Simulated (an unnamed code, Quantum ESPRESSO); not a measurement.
# Tuning the work function of Pt(100), part 6 of 7

Aim: how a monolayer of each of several elements shifts the work function of Pt(100).

Quantum ESPRESSO 7.5; plane-wave DFT, PBE, GBRV ultrasoft pseudopotentials; geometry by the unnamed code with PAW datasets.

So far. Step 10 (Geometry from the unnamed code, Au overlayer): The relaxation lowers the energy by 41 meV an atom. Held were the atoms numbered 1, 2 and 3; the forces quoted are those on the free ones. Step 11 (Ground state, Au overlayer): More iterations help only where the error still falls; otherwise the mixing, the start or the set-up has to change.

### 12. Relaxation with the unnamed code, Pd overlayer

Level of this step: plane-wave DFT, PBE, unnamed-code PAW (unnamed code).

System of this step: Pt(100), 5 layers, one monolayer of Pd on hollow sites. The cell holds 6 atoms: 5 Pt and 1 Pd. Its edges and angles: a = 2.772 Å, b = 2.772 Å, c = 26.840 Å, α = 90.0°, β = 90.0°, γ = 90.0°. It derives from Pt. Vacuum lies along c.

File input.yaml:

```yaml
crystal:
  lattice:
    - [2.7718585823, 0.0, 0.0]
    - [0.0, 2.7718585823, 0.0]
    - [0.0, 0.0, 26.84]
  atoms:
    - { symbol: Pt, position: [0.0, 0.0, 0.3092399404] }
    - { symbol: Pt, position: [0.5, 0.5, 0.3822652757] }
    - { symbol: Pt, position: [0.0, 0.0, 0.455290611] }
    - { symbol: Pt, position: [0.5, 0.5, 0.5283159463] }
    - { symbol: Pt, position: [0.0, 0.0, 0.6013412817] }
    - { symbol: Pd, position: [0.5, 0.5, 0.6732102628] }
kpoints:
  mp_grid: { grid: [10, 10, 1] }
hamiltonian:
  xc: pbe
scf:
  occupations: { method: fermi_dirac, width: 0.1 }
  convergence: { dr2_threshold: 1.0e-08 }
efield:
  axis: 3
  dipole_correction: true
  ramp_position: 0.97
  ramp_width: 0.04
relax:
  f_tol: 0.01
  constraints: [{ sites: [0, 1, 2] }]
output:
  write_potential: true
  write_density: true
  volumetric_format: npy
```

Run with:

```
$ dft run input.yaml --threads 4 --pin off --max-ram 8192MiB --backend cpu --events-out ev --progress --plain --runs-dir out
```

Numbers of over 12 decimals in the logs are rounded to 6 here.

Output:

```text
[...]
Crystal: 6 atoms, lattice volume = 206.217 Å³
Basis set: ecut = 420 eV, 4101 PW (Γ), exchange–correlation on 40×40×360 points (8 copies of the dense FFT grid, shifted against one another)
Bands: 65, of which v1, the nominal top of the filled ones, is band 54 counted from 1 (53 counted from 0)
Symmetry: 8 space group operations
[...]
F+E_penalty+E_count = -69586.48756037 eV   max|allowed force component| = 1.436e-3 eV/Å
  atoms:
    - { symbol: Pt, position: [0.0, 0.0, 0.309240] }
    - { symbol: Pt, position: [0.5, 0.5, 0.382265] }
    - { symbol: Pt, position: [0.0, 0.0, 0.455291] }
    - { symbol: Pt, position: [0.5, 0.5, 0.530685] }
    - { symbol: Pt, position: [8.453202916386481e-18, 0.0, 0.605835] }
    - { symbol: Pd, position: [0.5, 0.5, 0.679302] }
[key lines of the parts left out:]
SCF converged after 9 iterations
Free energy (F): -69586.487560 eV
Fermi energy:    6.945595 eV
Dipole field:    D = 0.023338 V/Å  (p = 0.026596 e·Å, saw-weighted, corrected)
Work function:   Φ+ = 5.0300 eV   Φ− = 5.6564 eV
```

Wall time 18 s (4 threads of Arm Neoverse V2, shared host); peak memory 0.66 GiB; 68 s of CPU time.

Relaxation path:

```csv
step,energy less that of the first step (eV),largest force component (eV/Å)
1,0.0000,0.2869
2,-0.0310,0.0710
3,-0.0323,0.0014
```

The atoms that moved most (Å):

```csv
atom,dx,dy,dz,length
Pd6,0.000,0.000,0.163,0.163
Pt5,0.000,0.000,0.121,0.121
Pt4,0.000,0.000,0.064,0.064
```

Final coordinates:

```xyz
6
Lattice="2.7719 0.0000 0.0000 0.0000 2.7719 0.0000 0.0000 0.0000 26.8400" Properties=species:S:1:pos:R:3
Pt    0.0000    0.0000    8.3000
Pt    1.3859    1.3859   10.2600
Pt    0.0000    0.0000   12.2200
Pt    1.3859    1.3859   14.2436
Pt    0.0000    0.0000   16.2606
Pd    1.3859    1.3859   18.2325
```

The relaxation lowers the energy by 5 meV an atom. Held were the atoms numbered 1, 2 and 3; the forces quoted are those on the free ones.

Read from the output:

```
free energy                     : -69586.4876 eV
energy at zero smearing         : -69586.3187 eV
smearing term TS                : 0.3377 eV
Fermi energy                    : 6.946 eV
work function of the upper face : 5.030 eV
work function of the lower face : 5.656 eV
dipole along the normal         : 0.02660 e·Å
```

### 13. Ground state, Pd overlayer

Level of this step: plane-wave DFT, PBE, GBRV ultrasoft pseudopotentials (Quantum ESPRESSO 7.5).

File Pd.esm.in:

```
&control
  prefix = 'Pd.esm'
  outdir = './out'
  pseudo_dir = './pseudo'
  calculation = 'scf'
  tprnfor = .true.
/
&system
  ibrav = 0
  nat = 6
  ntyp = 2
  ecutwfc = 40
  ecutrho = 200
  occupations = 'smearing'
  smearing = 'mv'
  degauss = 0.02
  assume_isolated = 'esm'
  esm_bc = 'bc1'
/
&electrons
  conv_thr = 1e-07
  mixing_beta = 0.4
  electron_maxstep = 120
  mixing_mode = 'local-TF'
/
ATOMIC_SPECIES
  Pt  195.0840  pt_pbe_v1.4.uspp.F.UPF
  Pd  106.4200  pd_pbe_v1.4.uspp.F.UPF
CELL_PARAMETERS angstrom
  2.77185858230000 0.00000000000000 0.00000000000000
  0.00000000000000 2.77185858230000 0.00000000000000
  0.00000000000000 0.00000000000000 26.84000000000000
ATOMIC_POSITIONS crystal
  Pt  0.000000000000 0.000000000000 -0.185030945956
  Pt  0.500000000000 0.500000000000 -0.112005610656
  Pt  0.000000000000 0.000000000000 -0.038980275356
  Pt  0.500000000000 0.500000000000 0.036414321445
  Pt  0.000000000000 0.000000000000 0.111563655591
  Pd  0.500000000000 0.500000000000 0.185030945956
K_POINTS automatic
  10 10 1 0 0 0
```

Run with:

```
$ OMP_NUM_THREADS=1 mpirun -n 4 pw.x -nk 4 -in Pd.esm.in > Pd.esm.out
```

Output:

```text
[banner, memory and clock lines left out]
Program PWSCF v.7.5 starts

          URL

     Message from routine setup:
     using ibrav=0 with symmetry is DISCOURAGED, use correct ibrav instead

     G-vector sticks info

     bravais-lattice index     =            0
     lattice parameter (alat)  =       5.2381  a.u.
     unit-cell volume          =    1391.6219 (a.u.)^3
     number of atoms/cell      =            6
     number of atomic types    =            2
     number of electrons       =        96.00
     number of Kohn-Sham states=           58
     kinetic-energy cutoff     =      40.0000  Ry
     charge density cutoff     =     200.0000  Ry
     scf convergence threshold =      1.0E-07
     mixing beta               =       0.4000
     number of iterations used =            8  local-TF  mixing
     Exchange-correlation=  SLA  PW   PBX  PBC
                           (   1   4   3   4   0   0   0)

     Effective Screening Medium Method
     Boundary Conditions: Vacuum-Slab-Vacuum
     total charge in unit cell        =   0.0000
     grid points for fit at edges     =        4

     celldm(1)=   5.238054  celldm(2)=   0.000000  celldm(3)=   0.000000
     celldm(4)=   0.000000  celldm(5)=   0.000000  celldm(6)=   0.000000

     crystal axes: (cart. coord. in units of alat)
               a(1) = (   1.000000   0.000000   0.000000 )
               a(2) = (   0.000000   1.000000   0.000000 )
               a(3) = (   0.000000   0.000000   9.683034 )

     reciprocal axes: (cart. coord. in units 2 pi/alat)
               b(1) = (  1.000000  0.000000  0.000000 )
               b(2) = (  0.000000  1.000000  0.000000 )
               b(3) = (  0.000000  0.000000  0.103273 )

     PseudoPot. # 1 for Pt read from file:
     ./pseudo/pt_pbe_v1.4.uspp.F.UPF
     Pseudo is Ultrasoft + core correction, Zval = 16.0
     Generated by new atomic code, or converted to UPF format
     Using radial grid of  985 points,  6 beta functions with:
                l(1) =   0
                l(2) =   0
                l(3) =   1
                l(4) =   1
                l(5) =   2
                l(6) =   2
     Q(r) pseudized with  8 coefficients,  rinner =    1.300   1.300   1.300
                                                       1.300   1.300

     PseudoPot. # 2 for Pd read from file:
     ./pseudo/pd_pbe_v1.4.uspp.F.UPF
     Pseudo is Ultrasoft + core correction, Zval = 16.0
     Generated by new atomic code, or converted to UPF format
     Using radial grid of  887 points,  6 beta functions with:
                l(1) =   0
                l(2) =   0
                l(3) =   1
                l(4) =   1
                l(5) =   2
                l(6) =   2
     Q(r) pseudized with  8 coefficients,  rinner =    1.130   1.130   1.130
                                                       1.130   1.130

     atomic species   valence    mass     pseudopotential
     Pt               16.00   195.08400     Pt( 1.00)
     Pd               16.00   106.42000     Pd( 1.00)

      8 Sym. Ops. (no inversion) found

   Cartesian axes

     site n.     atom                  positions (alat units)
         1        Pt     tau(   1) = (   0.0000000   0.0000000  -1.7916609  )
         2        Pt     tau(   2) = (   0.5000000   0.5000000  -1.0845541  )
         3        Pt     tau(   3) = (   0.0000000   0.0000000  -0.3774473  )
         4        Pt     tau(   4) = (   0.5000000   0.5000000   0.3526011  )
         5        Pt     tau(   5) = (   0.0000000   0.0000000   1.0802746  )
         6        Pd     tau(   6) = (   0.5000000   0.5000000   1.7916609  )

     number of k points=    21  Marzari-Vanderbilt smearing, width (Ry)=  0.0200
                       cart. coord. in units 2pi/alat
        k(    1) = (   0.0000000   0.0000000   0.0000000), wk =   0.0200000
        k(    2) = (   0.0000000   0.1000000   0.0000000), wk =   0.0800000
        k(    3) = (   0.0000000   0.2000000   0.0000000), wk =   0.0800000
        k(    4) = (   0.0000000   0.3000000   0.0000000), wk =   0.0800000
        k(    5) = (   0.0000000   0.4000000   0.0000000), wk =   0.0800000
        k(    6) = (   0.0000000  -0.5000000   0.0000000), wk =   0.0400000
        k(    7) = (   0.1000000   0.1000000   0.0000000), wk =   0.0800000
        k(    8) = (   0.1000000   0.2000000   0.0000000), wk =   0.1600000
        k(    9) = (   0.1000000   0.3000000   0.0000000), wk =   0.1600000
        k(   10) = (   0.1000000   0.4000000   0.0000000), wk =   0.1600000
        k(   11) = (   0.1000000  -0.5000000   0.0000000), wk =   0.0800000
        k(   12) = (   0.2000000   0.2000000   0.0000000), wk =   0.0800000
        k(   13) = (   0.2000000   0.3000000   0.0000000), wk =   0.1600000
        k(   14) = (   0.2000000   0.4000000   0.0000000), wk =   0.1600000
        k(   15) = (   0.2000000  -0.5000000   0.0000000), wk =   0.0800000
        k(   16) = (   0.3000000   0.3000000   0.0000000), wk =   0.0800000
        k(   17) = (   0.3000000   0.4000000   0.0000000), wk =   0.1600000
        k(   18) = (   0.3000000  -0.5000000   0.0000000), wk =   0.0800000
        k(   19) = (   0.4000000   0.4000000   0.0000000), wk =   0.0800000
        k(   20) = (   0.4000000  -0.5000000   0.0000000), wk =   0.0800000
        k(   21) = (  -0.5000000  -0.5000000   0.0000000), wk =   0.0200000

     Dense  grid:    66601 G-vectors     FFT dimensions: (  24,  24, 240)

     Smooth grid:    47617 G-vectors     FFT dimensions: (  24,  24, 216)

     Initial potential from superposition of free atoms

     starting charge      92.9999, renormalised to      96.0000

     negative rho (up, down):  1.040E+00 0.000E+00
     Starting wfcs are   72 randomized atomic wfcs

     Self-consistent Calculation

     iteration #  1     ecut=    40.00 Ry     beta= 0.40
     Davidson diagonalization with overlap
     c_bands:  1 eigenvalues not converged
     ethr =  1.00E-02,  avg # of iterations =  7.1

     negative rho (up, down):  9.985E-01 0.000E+00

     total energy              =   -1252.34432275 Ry
     estimated scf accuracy    <       9.38032288 Ry

     iteration #  2     ecut=    40.00 Ry     beta= 0.40
     Davidson diagonalization with overlap
     ethr =  9.77E-03,  avg # of iterations =  1.0

     negative rho (up, down):  9.708E-01 0.000E+00

     total energy              =   -1251.51638708 Ry
     estimated scf accuracy    <       3.25804142 Ry

     iteration #  3     ecut=    40.00 Ry     beta= 0.40
     Davidson diagonalization with overlap
     ethr =  3.39E-03,  avg # of iterations =  1.6

[...]
-6.5553  -6.3854  -6.2142  -6.1810  -5.7432  -5.6950  -5.4057  -5.3489
    -3.6996  -3.6142  -3.3838  -3.3375  -3.3180  -2.9848  -0.8514  -0.0785
     1.1566   1.1900

          k = 0.2000 0.2000 0.0000 (  5909 PWs)   bands (ev):

   -58.2936 -58.2197 -58.1864 -58.1453 -58.0934 -58.0934 -58.0522 -58.0245
   -57.9978 -57.9084 -57.8954 -57.8734 -57.4993 -57.4982 -57.3222 -54.8646
   -54.8626 -54.7193 -13.1504 -12.2659 -11.1928 -10.8414 -10.4652 -10.3357
   -10.1617 -10.0421  -9.9309  -9.8542  -9.4198  -9.2874  -9.2018  -8.6781
    -8.4276  -8.2802  -8.1062  -8.0105  -7.8077  -7.7617  -7.6322  -7.5202
    -7.4207  -7.2248  -7.0086  -6.7238  -6.6077  -6.5755  -6.3662  -5.9416
    -5.7074  -5.1788  -5.1299  -4.1333  -2.8319  -1.2179   0.3339   0.9876
     1.3559   2.4098

          k = 0.2000 0.3000 0.0000 (  5940 PWs)   bands (ev):

   -58.2918 -58.2723 -58.1948 -58.1765 -58.1385 -58.1012 -58.0617 -58.0505
   -58.0099 -57.9531 -57.9022 -57.8809 -57.5714 -57.4935 -57.3174 -54.9249
   -54.8583 -54.7138 -12.3127 -11.6813 -11.0769 -10.5782 -10.5657 -10.2699
   -10.0830  -9.9582  -9.7107  -9.6225  -9.4147  -9.2225  -9.0913  -8.8627
    -8.6669  -8.3269  -8.0110  -7.9190  -7.7924  -7.5458  -7.4402  -7.4071
    -7.1979  -6.9027  -6.8718  -6.7100  -6.5358  -6.2461  -6.1096  -5.7214
    -5.5456  -5.2519  -4.5482  -3.3555  -1.9554  -0.3557   1.4069   1.5115
     2.0793   2.4499

          k = 0.2000 0.4000 0.0000 (  5943 PWs)   bands (ev):

   -58.3283 -58.3194 -58.2294 -58.1810 -58.1389 -58.1100 -58.0751 -58.0686
   -58.0152 -57.9777 -57.9040 -57.8860 -57.6289 -57.4893 -57.3138 -54.9741
   -54.8540 -54.7094 -11.6940 -11.5363 -11.2374 -10.9743 -10.6057 -10.3976
   -10.1278  -9.8698  -9.7289  -9.4948  -9.2811  -9.0591  -8.9822  -8.7504
    -8.6431  -8.3474  -8.0287  -7.9546  -7.7993  -7.5047  -7.4133  -7.1871
    -6.9240  -6.3915  -6.2998  -6.1858  -5.6625  -5.5898  -5.5453  -5.4326
    -5.0121  -4.6216  -3.5757  -2.3383  -0.8753  -0.7983   0.1221   0.6996
     1.5001   2.2368

          k = 0.2000-0.5000 0.0000 (  5934 PWs)   bands (ev):

   -58.3490 -58.3370 -58.2497 -58.1770 -58.1349 -58.1117 -58.0800 -58.0784
   -58.0161 -57.9829 -57.9055 -57.8876 -57.6504 -57.4877 -57.3124 -54.9929
   -54.8523 -54.7077 -11.5786 -11.5499 -11.1830 -11.1338 -10.7254 -10.4776
   -10.0045  -9.9635  -9.7331  -9.4951  -9.3207  -9.0612  -8.8629  -8.8217
    -8.4593  -8.3758  -8.0617  -7.9128  -7.7899  -7.5023  -7.2816  -7.2369
    -6.4961  -6.4774  -6.0798  -6.0606  -5.4799  -5.3851  -5.3174  -5.2713
    -3.1169  -3.0273  -2.5822  -2.4952  -1.9974  -1.8784  -0.3587   0.3485
     1.2371   1.2686

          k = 0.3000 0.3000 0.0000 (  5938 PWs)   bands (ev):

   -58.2843 -58.2643 -58.2414 -58.1898 -58.1633 -58.1338 -58.0895 -58.0728
   -58.0311 -57.9607 -57.9553 -57.8909 -57.5665 -57.5661 -57.3130 -54.9202
   -54.9182 -54.7085 -11.8146 -11.0536 -10.9244 -10.8191 -10.7390 -10.5458
   -10.2348 -10.1135  -9.9726  -9.5525  -9.4519  -9.1828  -9.1218  -8.7774
    -8.7197  -8.3419  -7.3944  -7.3231  -7.2853  -7.1602  -6.9734  -6.9679
    -6.8429  -6.7703  -6.6660  -6.6554  -6.3891  -6.3307  -5.9107  -5.7035
    -5.1699  -4.9722  -3.6923  -2.4790  -1.1998   0.2327   2.1948   2.3027
     2.7431   3.1006

          k = 0.3000 0.4000 0.0000 (  5933 PWs)   bands (ev):

   -58.3162 -58.3072 -58.2380 -58.2077 -58.1704 -58.1367 -58.1152 -58.0858
   -58.0469 -57.9911 -57.9616 -57.8965 -57.6241 -57.5624 -57.3096 -54.9682
   -54.9146 -54.7042 -11.6144 -11.2708 -11.1972 -11.1305 -10.7885 -10.7113
   -10.4841 -10.4238  -9.9909  -9.6893  -9.4814  -9.2191  -8.7374  -8.7223
    -8.2171  -8.0334  -7.3066  -7.2748  -7.0162  -6.8963  -6.7651  -6.6578
    -6.5810  -6.2696  -6.1639  -5.8291  -5.6677  -5.6176  -5.4289  -5.2490
    -4.9379  -3.8451  -2.4895  -1.2862  -0.2395  -0.0429   0.9724   1.3897
     2.1779   3.1205

          k = 0.3000-0.5000 0.0000 (  5950 PWs)   bands (ev):

   -58.3367 -58.3243 -58.2486 -58.2077 -58.1569 -58.1372 -58.1291 -58.0933
   -58.0536 -57.9977 -57.9636 -57.8989 -57.6459 -57.5609 -57.3083 -54.9868
   -54.9129 -54.7026 -11.5105 -11.4798 -11.2963 -11.2957 -10.8836 -10.6786
   -10.6688 -10.5327 -10.0200  -9.7868  -9.4849  -9.2054  -8.6140  -8.5597
    -7.9795  -7.8490  -7.3623  -7.3408  -6.9460  -6.9031  -6.7758  -6.6356
    -6.2723  -6.2638  -5.7470  -5.6938  -5.3540  -5.3371  -5.2670  -5.1101
    -2.7610  -2.6856  -1.7013  -1.6887  -0.5522  -0.4018   0.5107   0.8718
     1.7271   1.8620

          k = 0.4000 0.4000 0.0000 (  5952 PWs)   bands (ev):

   -58.3270 -58.3266 -58.2447 -58.2200 -58.1945 -58.1442 -58.1417 -58.1027
   -58.0525 -58.0130 -57.9995 -57.8986 -57.6206 -57.6205 -57.3063 -54.9637
   -54.9630 -54.7001 -11.8115 -11.6703 -11.3978 -11.3795 -11.0565 -10.8874
   -10.7103 -10.6440 -10.2173  -9.7737  -9.6033  -9.4545  -8.7170  -8.4967
    -7.6050  -7.3854  -6.8767  -6.7481  -6.3251  -6.2267  -6.0759  -5.9997
    -5.9823  -5.7925  -5.6492  -5.5222  -5.4696  -5.3537  -5.2488  -4.9865
    -4.4460  -2.7633  -1.2436  -0.5715  -0.1180   0.9006   0.9053   1.8581
     2.7386   4.1625

          k = 0.4000-0.5000 0.0000 (  5972 PWs)   bands (ev):

   -58.3427 -58.3379 -58.2454 -58.2309 -58.1833 -58.1548 -58.1482 -58.1096
   -58.0551 -58.0160 -58.0148 -57.8994 -57.6426 -57.6193 -57.3050 -54.9819
   -54.9615 -54.6985 -11.8822 -11.8452 -11.5074 -11.4854 -11.1819 -11.0453
   -10.7863 -10.7194 -10.3408  -9.7703  -9.6285  -9.5332  -8.5262  -8.4657
    -7.2575  -7.2453  -6.8212  -6.7861  -6.1817  -6.1208  -5.8360  -5.7926
    -5.7701  -5.7250  -5.3727  -5.3007  -5.1457  -5.0793  -5.0792  -4.7643
    -2.5104  -2.4729  -0.9797  -0.9317   0.4189   0.7717   1.7809   1.8793
     2.5466   2.7878

          k =-0.5000-0.5000 0.0000 (  5992 PWs)   bands (ev):

   -58.3509 -58.3509 -58.2416 -58.2416 -58.1786 -58.1615 -58.1615 -58.1171
   -58.0416 -58.0329 -58.0329 -57.8995 -57.6414 -57.6414 -57.3038 -54.9801
   -54.9801 -54.6969 -12.0280 -11.9846 -11.5827 -11.5827 -11.3720 -11.2068
   -10.8033 -10.8033 -10.5071  -9.6762  -9.6719  -9.6719  -8.4025  -8.4025
    -6.9484  -6.9484  -6.8707  -6.8331  -6.0527  -5.9754  -5.5744  -5.5744
    -5.5682  -5.4831  -4.8888  -4.8876  -4.8462  -4.7799  -4.6568  -4.2900
    -2.4567  -2.4567  -0.4961  -0.4959   1.6266   1.6269   2.0990   2.1126
     2.8046   2.9277

     the Fermi energy is    -5.3700 ev

!    total energy              =   -1252.05675521 Ry
     estimated scf accuracy    <          1.0E-08 Ry
     smearing contrib. (-TS)   =      -0.00011912 Ry
     internal energy E=F+TS    =   -1252.05663609 Ry

     The total energy is F=E-TS. E is the sum of the following terms:
     one-electron contribution =   31351.78792318 Ry
     hartree contribution      =  -15684.68922566 Ry
     xc contribution           =    -315.74194095 Ry
     ewald contribution        =  -16603.41339266 Ry

     convergence has been achieved in  27 iterations

     negative rho (up, down):  9.744E-01 0.000E+00

     Forces acting on atoms (cartesian axes, Ry/au):

     atom    1 type  1   force =     0.00000000    0.00000000   -0.00383264
     atom    2 type  1   force =     0.00000000    0.00000000   -0.00993230
     atom    3 type  1   force =     0.00000000    0.00000000    0.01561171
     atom    4 type  1   force =     0.00000000    0.00000000    0.00021043
     atom    5 type  1   force =     0.00000000    0.00000000   -0.00208548
     atom    6 type  2   force =     0.00000000    0.00000000   -0.00013839

     Total force =     0.019013     Total SCF correction =     0.001043

     XML data file, charge density, pseudopotentials, collected wavefunctions

Note: The following floating-point exceptions are signalling: IEEE_DIVIDE_BY_ZERO IEEE_UNDERFLOW_FLAG
Note: The following floating-point exceptions are signalling: IEEE_DIVIDE_BY_ZERO IEEE_UNDERFLOW_FLAG
Note: The following floating-point exceptions are signalling: IEEE_DIVIDE_BY_ZERO IEEE_UNDERFLOW_FLAG
Note: The following floating-point exceptions are signalling: IEEE_DIVIDE_BY_ZERO IEEE_UNDERFLOW_FLAG
```

Numbers from this step:

| Property | Result |
| --- | --- |
| free energy | -17035.1000 eV |
| Fermi energy | -5.37 eV |
| vacuum line at the lower end of the cell, over the Fermi level | 5.679 eV |
| vacuum line at the upper end of the cell, over the Fermi level | 5.061 eV |

The potential energy, planar mean oscillates, so the rows of the table below give means over windows of 2.02 Å about each position, cut where the curve ends. Its maxima inside the range that stand out by 2 % of the span (Å: eV): -4.0: -2.37, -2.0: -2.63, 0.0: -1.93, 2.0: -1.91, 4.0: -1.57. Its minima: -4.9: -20.9, -3.0: -21.4, -1.0: -21.3, 1.0: -21.3, 3.0: -21.1, 4.9: -9.47.

Electrostatic potential energy of an electron; zero at the Fermi level. The potential energy, planar mean by z; means over each step:

```csv
z (Å),"potential energy, planar mean (eV)"
-12.41,5.68
-10.39,5.68
-8.37,5.66
-6.35,1.46
-4.33,-12.2
-2.31,-12.6
-0.29,-11.8
1.73,-11.8
3.75,-10.1
5.77,-1.83
7.79,4.99
9.81,5.06
11.83,5.06
```

The covered face stands at 5.06 eV against 5.71 eV when clean.

Inside the slab this potential holds the local part of the pseudopotentials, which can be repulsive at the nuclei; only its value in the vacuum has a meaning of its own.

(Continued in part 7 of 7.)

[Logs are printed without paths, hosts, clocks, repeated set-up lines and the standing remarks that a program may print on its own settings, such as how far it seeks lower states.]

[Hosts, paths, dates, database ids (printed as entryN), source tags and the programs' standing remarks are cut or masked in the printed files.]

[Maps of the electrostatic potential energy from the unnamed code leave out the sawtooth potential of an applied field or a dipole correction, so their vacuum need not be flat; planar profiles and work functions include it.]
